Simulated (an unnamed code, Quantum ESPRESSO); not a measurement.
# Ir(111) under a row of overlayers, part 5 of 7

Which overlayers raise and which lower the work function of Ir(111), and does electronegativity predict it?

Quantum ESPRESSO 7.5; plane-wave DFT, LDA, GBRV ultrasoft pseudopotentials; geometry by the unnamed code with PAW datasets.

So far. Step 6 (Self-consistent run, Ag overlayer): The covered face stands at 5.29 eV against 5.90 eV when clean. Step 6 (Self-consistent run, Ag overlayer): Inside the slab this potential holds the local part of the pseudopotentials, which can be repulsive at the nuclei; only its value in the vacuum has a meaning of its own.

## Step 7: Projected density of states, Ag overlayer

The input, Ag.pdos.in:

```
&projwfc
  prefix = 'Ag.esm'
  outdir = './out'
  filpdos = 'Ag.pdos'
  Emin = -13.587
  Emax = -1.587
  DeltaE = 0.1
  ngauss = 0
  degauss = 0.01
/
```

Launch:

```bash
> OMP_NUM_THREADS=1 mpirun -n 4 projwfc.x -in Ag.pdos.in > Ag.pdos.out
```

Numbers of over 12 decimals in the logs are rounded to 6 here.

Output:

```text
[banner, memory and clock lines left out]
Program PROJWFC v.7.5 starts

          URL

     ./out/Ag.esm.save/

     IMPORTANT: XC functional enforced from input :
     Exchange-correlation= PZ
                           (   1   1   0   0   0   0   0)
     Any further DFT definition will be discarded
     Please, verify this is what you really want

     negative rho (up, down):  1.555E+00 0.000E+00

     Gaussian broadening (read from input): ngauss,degauss=   0    0.010000

     Calling projwave ....
     one sub-group per band group will be used

     linear algebra parallelized on   4 procs

  Problem Sizes
  natomwfc =           73
  nx       =           37
  nbnd     =           56
  nkstot   =           19
  npwx     =         1331
  nkb      =          123

     Atomic states used for projection
     (read from pseudopotential files):

     state #   1: atom   1 (Ir ), wfc  1 (l=1 m= 1)
     state #   2: atom   1 (Ir ), wfc  1 (l=1 m= 2)
     state #   3: atom   1 (Ir ), wfc  1 (l=1 m= 3)
     state #   4: atom   1 (Ir ), wfc  2 (l=2 m= 1)
     state #   5: atom   1 (Ir ), wfc  2 (l=2 m= 2)
     state #   6: atom   1 (Ir ), wfc  2 (l=2 m= 3)
     state #   7: atom   1 (Ir ), wfc  2 (l=2 m= 4)
     state #   8: atom   1 (Ir ), wfc  2 (l=2 m= 5)
     state #   9: atom   1 (Ir ), wfc  3 (l=0 m= 1)
     state #  10: atom   1 (Ir ), wfc  4 (l=1 m= 1)
     state #  11: atom   1 (Ir ), wfc  4 (l=1 m= 2)
     state #  12: atom   1 (Ir ), wfc  4 (l=1 m= 3)
     state #  13: atom   2 (Ir ), wfc  1 (l=1 m= 1)
     state #  14: atom   2 (Ir ), wfc  1 (l=1 m= 2)
     state #  15: atom   2 (Ir ), wfc  1 (l=1 m= 3)
     state #  16: atom   2 (Ir ), wfc  2 (l=2 m= 1)
     state #  17: atom   2 (Ir ), wfc  2 (l=2 m= 2)
     state #  18: atom   2 (Ir ), wfc  2 (l=2 m= 3)
     state #  19: atom   2 (Ir ), wfc  2 (l=2 m= 4)
     state #  20: atom   2 (Ir ), wfc  2 (l=2 m= 5)
     state #  21: atom   2 (Ir ), wfc  3 (l=0 m= 1)
     state #  22: atom   2 (Ir ), wfc  4 (l=1 m= 1)
     state #  23: atom   2 (Ir ), wfc  4 (l=1 m= 2)
     state #  24: atom   2 (Ir ), wfc  4 (l=1 m= 3)
     state #  25: atom   3 (Ir ), wfc  1 (l=1 m= 1)
     state #  26: atom   3 (Ir ), wfc  1 (l=1 m= 2)
     state #  27: atom   3 (Ir ), wfc  1 (l=1 m= 3)
     state #  28: atom   3 (Ir ), wfc  2 (l=2 m= 1)
     state #  29: atom   3 (Ir ), wfc  2 (l=2 m= 2)
     state #  30: atom   3 (Ir ), wfc  2 (l=2 m= 3)
     state #  31: atom   3 (Ir ), wfc  2 (l=2 m= 4)
     state #  32: atom   3 (Ir ), wfc  2 (l=2 m= 5)
     state #  33: atom   3 (Ir ), wfc  3 (l=0 m= 1)
     state #  34: atom   3 (Ir ), wfc  4 (l=1 m= 1)
     state #  35: atom   3 (Ir ), wfc  4 (l=1 m= 2)
     state #  36: atom   3 (Ir ), wfc  4 (l=1 m= 3)
     state #  37: atom   4 (Ir ), wfc  1 (l=1 m= 1)
     state #  38: atom   4 (Ir ), wfc  1 (l=1 m= 2)
     state #  39: atom   4 (Ir ), wfc  1 (l=1 m= 3)
     state #  40: atom   4 (Ir ), wfc  2 (l=2 m= 1)
     state #  41: atom   4 (Ir ), wfc  2 (l=2 m= 2)
     state #  42: atom   4 (Ir ), wfc  2 (l=2 m= 3)
     state #  43: atom   4 (Ir ), wfc  2 (l=2 m= 4)
     state #  44: atom   4 (Ir ), wfc  2 (l=2 m= 5)
     state #  45: atom   4 (Ir ), wfc  3 (l=0 m= 1)
     state #  46: atom   4 (Ir ), wfc  4 (l=1 m= 1)
     state #  47: atom   4 (Ir ), wfc  4 (l=1 m= 2)
     state #  48: atom   4 (Ir ), wfc  4 (l=1 m= 3)
     state #  49: atom   5 (Ir ), wfc  1 (l=1 m= 1)
     state #  50: atom   5 (Ir ), wfc  1 (l=1 m= 2)
     state #  51: atom   5 (Ir ), wfc  1 (l=1 m= 3)
     state #  52: atom   5 (Ir ), wfc  2 (l=2 m= 1)
     state #  53: atom   5 (Ir ), wfc  2 (l=2 m= 2)
     state #  54: atom   5 (Ir ), wfc  2 (l=2 m= 3)
     state #  55: atom   5 (Ir ), wfc  2 (l=2 m= 4)
     state #  56: atom   5 (Ir ), wfc  2 (l=2 m= 5)
     state #  57: atom   5 (Ir ), wfc  3 (l=0 m= 1)
     state #  58: atom   5 (Ir ), wfc  4 (l=1 m= 1)
     state #  59: atom   5 (Ir ), wfc  4 (l=1 m= 2)
     state #  60: atom   5 (Ir ), wfc  4 (l=1 m= 3)
     state #  61: atom   6 (Ag ), wfc  1 (l=0 m= 1)
     state #  62: atom   6 (Ag ), wfc  2 (l=1 m= 1)
     state #  63: atom   6 (Ag ), wfc  2 (l=1 m= 2)
     state #  64: atom   6 (Ag ), wfc  2 (l=1 m= 3)
     state #  65: atom   6 (Ag ), wfc  3 (l=2 m= 1)
     state #  66: atom   6 (Ag ), wfc  3 (l=2 m= 2)
     state #  67: atom   6 (Ag ), wfc  3 (l=2 m= 3)
     state #  68: atom   6 (Ag ), wfc  3 (l=2 m= 4)
     state #  69: atom   6 (Ag ), wfc  3 (l=2 m= 5)
     state #  70: atom   6 (Ag ), wfc  4 (l=0 m= 1)
     state #  71: atom   6 (Ag ), wfc  5 (l=1 m= 1)
     state #  72: atom   6 (Ag ), wfc  5 (l=1 m= 2)
     state #  73: atom   6 (Ag ), wfc  5 (l=1 m= 3)

[... projections of each state ...]
Lowdin Charges:

     Atom #   1: total charge =  14.9970, s =  0.4279,
     Atom #   1: total charge =  14.9970, p =  6.9338, pz=  2.2193, px=  2.3573, py=  2.3573,
     Atom #   1: total charge =  14.9970, d =  7.6353, dz2=  1.5138, dxz=  1.5921, dyz=  1.5921, dx2-y2=  1.4686, dxy=  1.4686,
     Atom #   2: total charge =  14.9750, s =  0.3356,
     Atom #   2: total charge =  14.9750, p =  7.0327, pz=  2.3543, px=  2.3392, py=  2.3392,
     Atom #   2: total charge =  14.9750, d =  7.6066, dz2=  1.4720, dxz=  1.5511, dyz=  1.5511, dx2-y2=  1.5162, dxy=  1.5162,
     Atom #   3: total charge =  14.9878, s =  0.3363,
     Atom #   3: total charge =  14.9878, p =  7.0299, pz=  2.3412, px=  2.3444, py=  2.3444,
     Atom #   3: total charge =  14.9878, d =  7.6215, dz2=  1.4501, dxz=  1.5617, dyz=  1.5617, dx2-y2=  1.5240, dxy=  1.5240,
     Atom #   4: total charge =  14.9732, s =  0.3349,
     Atom #   4: total charge =  14.9732, p =  7.0279, pz=  2.3460, px=  2.3410, py=  2.3410,
     Atom #   4: total charge =  14.9732, d =  7.6104, dz2=  1.4645, dxz=  1.5571, dyz=  1.5571, dx2-y2=  1.5159, dxy=  1.5159,
     Atom #   5: total charge =  15.0442, s =  0.3532,
     Atom #   5: total charge =  15.0442, p =  7.0192, pz=  2.3177, px=  2.3507, py=  2.3507,
     Atom #   5: total charge =  15.0442, d =  7.6718, dz2=  1.5059, dxz=  1.6036, dyz=  1.6036, dx2-y2=  1.4793, dxy=  1.4793,
     Atom #   6: total charge =  18.9552, s =  2.3988,
     Atom #   6: total charge =  18.9552, p =  6.8671, pz=  2.2104, px=  2.3283, py=  2.3283,
     Atom #   6: total charge =  18.9552, d =  9.6892, dz2=  1.9498, dxz=  1.9471, dyz=  1.9471, dx2-y2=  1.9226, dxy=  1.9226,
     Spilling Parameter:   0.0007

Note: The following floating-point exceptions are signalling: IEEE_DIVIDE_BY_ZERO IEEE_UNDERFLOW_FLAG
Note: The following floating-point exceptions are signalling: IEEE_DIVIDE_BY_ZERO IEEE_UNDERFLOW_FLAG
Note: The following floating-point exceptions are signalling: IEEE_DIVIDE_BY_ZERO IEEE_UNDERFLOW_FLAG
Note: The following floating-point exceptions are signalling: IEEE_DIVIDE_BY_ZERO IEEE_UNDERFLOW_FLAG
```

This step gave:

```
spilling of the projection : 7.00e-4
```

Projected DOS an atom over height of the atomic layer and energy from the Fermi level. Columns are the atomic layers from the bottom up.

Ten even steps from '_' (0.04 states/eV) to '@' (3.74 states/eV), each cell a mean:
```
::::::::::__
--====--::__
----::--::__
--::::::--__
--::::::--__
--::..::--..
--..--::--__
--::--::::..
--::::::--::
==::::::--==
++--==----++
========--@@
::--------%%
::--------##
::::--::::**
::::::::::++
..::::::::++
::==::--::==
..------::..
..------..__
__..::..____
____....____
```
Columns: height of the atomic layer (Å) from -5.68 to 5.68 (not evenly spaced); rows upwards: energy from the Fermi level (eV) from -8.00 to 1.40.

The atomic orbitals miss 0.1 % of the occupied states; for empty states the projections can miss much more.

## Step 8: Relaxation with the unnamed code, Au overlayer

Level of this step: plane-wave DFT, PBE, unnamed-code PAW (unnamed code).

System of this step: Ir(111), 5 layers, one monolayer of Au on fcc sites. The cell holds 6 atoms: 5 Ir and 1 Au. Cell: a = 2.715 Å, b = 2.715 Å, c = 27.868 Å, α = 90.0°, β = 90.0°, γ = 60.0°. It derives from Ir. Vacuum lies along c.

The input, input.yaml:

```yaml
crystal:
  lattice:
    - [2.7152900398, 0.0, 0.0]
    - [1.3576450199, 2.3515101531, 0.0]
    - [0.0, 0.0, 27.8681001348]
  atoms:
    - { symbol: Ir, position: [0.6666666667, 0.6666666667, 0.2978315694] }
    - { symbol: Ir, position: [0.0, 0.0, 0.3773857917] }
    - { symbol: Ir, position: [0.3333333333, 0.3333333333, 0.4569400141] }
    - { symbol: Ir, position: [0.6666666667, 0.6666666667, 0.5364942364] }
    - { symbol: Ir, position: [0.0, 0.0, 0.6160484587] }
    - { symbol: Au, position: [0.3333333333, 0.3333333333, 0.6979953127] }
kpoints:
  mp_grid: { grid: [12, 12, 1] }
hamiltonian:
  xc: pbe
scf:
  occupations: { method: fermi_dirac, width: 0.1 }
  convergence: { dr2_threshold: 1.0e-08 }
efield:
  axis: 3
  dipole_correction: true
  ramp_position: 0.97
  ramp_width: 0.04
relax:
  f_tol: 0.01
  constraints: [{ sites: [0, 1, 2] }]
output:
  write_potential: true
  write_density: true
  volumetric_format: npy
```

Launch:

```bash
> dft run input.yaml --threads 4 --pin off --max-ram 8192MiB --backend cpu --events-out ev --progress --plain --runs-dir out
```

Output:

```text
[...]
Crystal: 6 atoms, lattice volume = 177.939 Å³
Basis set: ecut = 420 eV, 3519 PW (Γ), exchange–correlation on 40×40×384 points (8 copies of the dense FFT grid, shifted against one another)
Bands: 63, of which v1, the nominal top of the filled ones, is band 52 counted from 1 (51 counted from 0)
Symmetry: 6 space group operations
[...]
atoms:
    - { symbol: Ir, position: [0.666667, 0.666667, 0.2978315694] }
    - { symbol: Ir, position: [0.0, 0.0, 0.377386] }
    - { symbol: Ir, position: [0.333333, 0.333333, 0.4569400141] }
    - { symbol: Ir, position: [0.666667, 0.666667, 0.537663] }
    - { symbol: Ir, position: [5.001626344119695e-19, 0, 0.616429] }
    - { symbol: Au, position: [0.333333, 0.333333, 0.706979] }
[key lines of the parts left out:]
SCF converged after 7 iterations
Free energy (F): -72824.348702 eV
Fermi energy:    9.425720 eV
Dipole field:    D = 0.006440 V/Å  (p = 0.006333 e·Å, saw-weighted, corrected)
Work function:   Φ+ = 5.3435 eV   Φ− = 5.5230 eV
```

Run time: 21 s. Hardware: 4 threads; peak memory 0.61 GiB.

The steps of the relaxation:

```tsv
step	energy less that of the first step (eV)	largest force component (eV/Å)
1	0.0000	1.3994
2	-0.1125	0.8114
3	-0.1227	0.4117
4	-0.1397	0.0365
5	-0.1398	0.0026
```

Forces are held to the 6 operations that the run works with; a distortion that breaks them can't arise in this run.

The atoms that moved most (Å):

```tsv
atom	dx	dy	dz	length
Au6	0.000	0.000	0.250	0.250
Ir4	0.000	0.000	0.033	0.033
Ir5	0.000	0.000	0.011	0.011
```

Final coordinates:

```xyz
6
Lattice="2.7153 0.0000 0.0000 1.3576 2.3515 0.0000 0.0000 0.0000 27.8681" Properties=species:S:1:pos:R:3
Ir    2.7153    1.5677    8.3000
Ir    0.0000    0.0000   10.5170
Ir    1.3576    0.7838   12.7341
Ir    2.7153    1.5677   14.9837
Ir    0.0000    0.0000   17.1787
Au    1.3576    0.7838   19.7022
```

The relaxation lowers the energy by 23 meV an atom. Held were the atoms numbered 1, 2 and 3; the forces quoted are those on the free ones.

Read from the output:

```
free energy                     : -72824.3487 eV
energy at zero smearing         : -72824.2542 eV
smearing term TS                : 0.1890 eV
Fermi energy                    : 9.426 eV
work function of the upper face : 5.344 eV
work function of the lower face : 5.523 eV
dipole along the normal         : 0.006333 e·Å
```

## Step 9: Self-consistent run, Au overlayer

Level of this step: plane-wave DFT, LDA, GBRV ultrasoft pseudopotentials (Quantum ESPRESSO 7.5).

The input, Au.esm.in:

```
&control
  prefix = 'Au.esm'
  outdir = './out'
  pseudo_dir = './pseudo'
  calculation = 'scf'
  tprnfor = .true.
/
&system
  ibrav = 0
  nat = 6
  ntyp = 2
  ecutwfc = 40
  ecutrho = 200
  occupations = 'smearing'
  smearing = 'mv'
  degauss = 0.02
  assume_isolated = 'esm'
  esm_bc = 'bc1'
/
&electrons
  conv_thr = 1e-07
  mixing_beta = 0.4
  electron_maxstep = 120
  mixing_mode = 'local-TF'
/
ATOMIC_SPECIES
  Ir  192.2170  ir_lda_v1.2.uspp.F.UPF
  Au  196.9666  au_lda_v1.uspp.F.UPF
CELL_PARAMETERS angstrom
  2.71529003979442 0.00000000000000 0.00000000000000
  1.35764501989721 2.35151015310483 0.00000000000000
  0.00000000000000 0.00000000000000 27.86810013480000
ATOMIC_POSITIONS crystal
  Ir  0.666666666667 0.666666666667 -0.204573559424
  Ir  0.000000000000 0.000000000000 -0.125019337124
  Ir  0.333333333333 0.333333333333 -0.045465114724
  Ir  0.666666666667 0.666666666667 0.035258192347
  Ir  0.000000000000 0.000000000000 0.114023467197
  Au  0.333333333333 0.333333333333 0.204573559424
K_POINTS automatic
  12 12 1 0 0 0
```

Launch:

```bash
> OMP_NUM_THREADS=1 mpirun -n 4 pw.x -nk 4 -in Au.esm.in > Au.esm.out
```

Output:

```text
[banner, memory and clock lines left out]
Program PWSCF v.7.5 starts

          URL

     Message from routine setup:
     using ibrav=0 with symmetry is DISCOURAGED, use correct ibrav instead

     G-vector sticks info

     bravais-lattice index     =            0
     lattice parameter (alat)  =       5.1312  a.u.
     unit-cell volume          =    1200.7900 (a.u.)^3
     number of atoms/cell      =            6
     number of atomic types    =            2
     number of electrons       =        86.00
     number of Kohn-Sham states=           52
     kinetic-energy cutoff     =      40.0000  Ry
     charge density cutoff     =     200.0000  Ry
     scf convergence threshold =      1.0E-07
     mixing beta               =       0.4000
     number of iterations used =            8  local-TF  mixing
     Exchange-correlation= SLA  PZ   NOGX NOGC
                           (   1   1   0   0   0   0   0)

     Effective Screening Medium Method
     Boundary Conditions: Vacuum-Slab-Vacuum
     total charge in unit cell        =   0.0000
     grid points for fit at edges     =        4

     celldm(1)=   5.131155  celldm(2)=   0.000000  celldm(3)=   0.000000
     celldm(4)=   0.000000  celldm(5)=   0.000000  celldm(6)=   0.000000

     crystal axes: (cart. coord. in units of alat)
               a(1) = (   1.000000   0.000000   0.000000 )
               a(2) = (   0.500000   0.866025   0.000000 )
               a(3) = (   0.000000   0.000000  10.263397 )

     reciprocal axes: (cart. coord. in units 2 pi/alat)
               b(1) = (  1.000000 -0.577350  0.000000 )
               b(2) = (  0.000000  1.154701  0.000000 )
               b(3) = (  0.000000  0.000000  0.097434 )

     PseudoPot. # 1 for Ir read from file:
     ./pseudo/ir_lda_v1.2.uspp.F.UPF
     Pseudo is Ultrasoft + core correction, Zval = 15.0
     Generated by new atomic code, or converted to UPF format
     Using radial grid of  983 points,  7 beta functions with:
                l(1) =   0
                l(2) =   0
                l(3) =   1
                l(4) =   1
                l(5) =   1
                l(6) =   2
                l(7) =   2
     Q(r) pseudized with  8 coefficients,  rinner =    1.400   1.400   1.400
                                                       1.400   1.400

     PseudoPot. # 2 for Au read from file:
     ./pseudo/au_lda_v1.uspp.F.UPF
     Pseudo is Ultrasoft + core correction, Zval = 11.0
     Generated by new atomic code, or converted to UPF format
     Using radial grid of  985 points,  7 beta functions with:
                l(1) =   0
                l(2) =   0
                l(3) =   1
                l(4) =   1
                l(5) =   2
                l(6) =   2
                l(7) =   3
     Q(r) pseudized with  6 coefficients,  rinner =    1.900   1.900   1.900
[...]
Davidson diagonalization with overlap
     ethr =  4.64E-04,  avg # of iterations =  1.0

     negative rho (up, down):  1.590E+00 0.000E+00

     total energy              =   -1024.18686160 Ry
     estimated scf accuracy    <       2.93572501 Ry

     iteration #113     ecut=    40.00 Ry     beta= 0.40
     Davidson diagonalization with overlap
     ethr =  4.64E-04,  avg # of iterations =  1.0

     negative rho (up, down):  1.576E+00 0.000E+00

     total energy              =   -1024.15942895 Ry
     estimated scf accuracy    <       0.80087097 Ry

     iteration #114     ecut=    40.00 Ry     beta= 0.40
     Davidson diagonalization with overlap
     ethr =  4.64E-04,  avg # of iterations =  1.0

     negative rho (up, down):  1.570E+00 0.000E+00

     total energy              =   -1024.19550283 Ry
     estimated scf accuracy    <       0.06834194 Ry

     iteration #115     ecut=    40.00 Ry     beta= 0.40
     Davidson diagonalization with overlap
     c_bands:  3 eigenvalues not converged
     ethr =  7.95E-05,  avg # of iterations = 12.6

     negative rho (up, down):  1.570E+00 0.000E+00

     total energy              =   -1024.17517065 Ry
     estimated scf accuracy    <       0.31740081 Ry

     iteration #116     ecut=    40.00 Ry     beta= 0.40
     Davidson diagonalization with overlap
     ethr =  7.95E-05,  avg # of iterations =  1.8

     negative rho (up, down):  1.560E+00 0.000E+00

     total energy              =   -1024.17695602 Ry
     estimated scf accuracy    <       0.00819225 Ry

     iteration #117     ecut=    40.00 Ry     beta= 0.40
     Davidson diagonalization with overlap
     c_bands:  1 eigenvalues not converged
     c_bands:  1 eigenvalues not converged
     ethr =  9.53E-06,  avg # of iterations = 15.8

     negative rho (up, down):  1.557E+00 0.000E+00

     total energy              =   -1024.18418931 Ry
     estimated scf accuracy    <       0.00110963 Ry

     iteration #118     ecut=    40.00 Ry     beta= 0.40
     Davidson diagonalization with overlap
     ethr =  1.29E-06,  avg # of iterations = 14.4

     negative rho (up, down):  1.556E+00 0.000E+00

     total energy              =   -1024.18399322 Ry
     estimated scf accuracy    <       0.02438595 Ry

     iteration #119     ecut=    40.00 Ry     beta= 0.40
     Davidson diagonalization with overlap
     ethr =  1.29E-06,  avg # of iterations =  6.5

     negative rho (up, down):  1.553E+00 0.000E+00

     total energy              =   -1024.18499076 Ry
     estimated scf accuracy    <       0.00316177 Ry

     iteration #120     ecut=    40.00 Ry     beta= 0.40
     Davidson diagonalization with overlap
     ethr =  1.29E-06,  avg # of iterations =  4.3

     negative rho (up, down):  1.553E+00 0.000E+00

     total energy              =   -1024.18480231 Ry
     estimated scf accuracy    <       0.01065036 Ry

     End of self-consistent calculation

     convergence NOT achieved after 120 iterations: stopping

     XML data file, charge density

Note: The following floating-point exceptions are signalling: IEEE_DIVIDE_BY_ZERO IEEE_UNDERFLOW_FLAG
Note: The following floating-point exceptions are signalling: IEEE_DIVIDE_BY_ZERO IEEE_UNDERFLOW_FLAG
Note: The following floating-point exceptions are signalling: IEEE_DIVIDE_BY_ZERO IEEE_UNDERFLOW_FLAG
Note: The following floating-point exceptions are signalling: IEEE_DIVIDE_BY_ZERO IEEE_UNDERFLOW_FLAG
```

The run ended without convergence. The estimated SCF accuracy went from 2.98e+03 Ry in the first cycle kept to 0.00111 Ry at best and 0.0107 Ry in the last.

More iterations help only where the error still falls; otherwise the mixing, the start or the set-up has to change.

[end of part 5 of 7]

[Logs are printed without paths, hosts, clocks, repeated set-up lines and the standing remarks that a program may print on its own settings, such as how far it seeks lower states.]

[Hosts, paths, dates, database ids (printed as entryN), source tags and the programs' standing remarks are cut or masked in the printed files.]

[Maps of the electrostatic potential energy from the unnamed code leave out the sawtooth potential of an applied field or a dipole correction, so their vacuum need not be flat; planar profiles and work functions include it.]
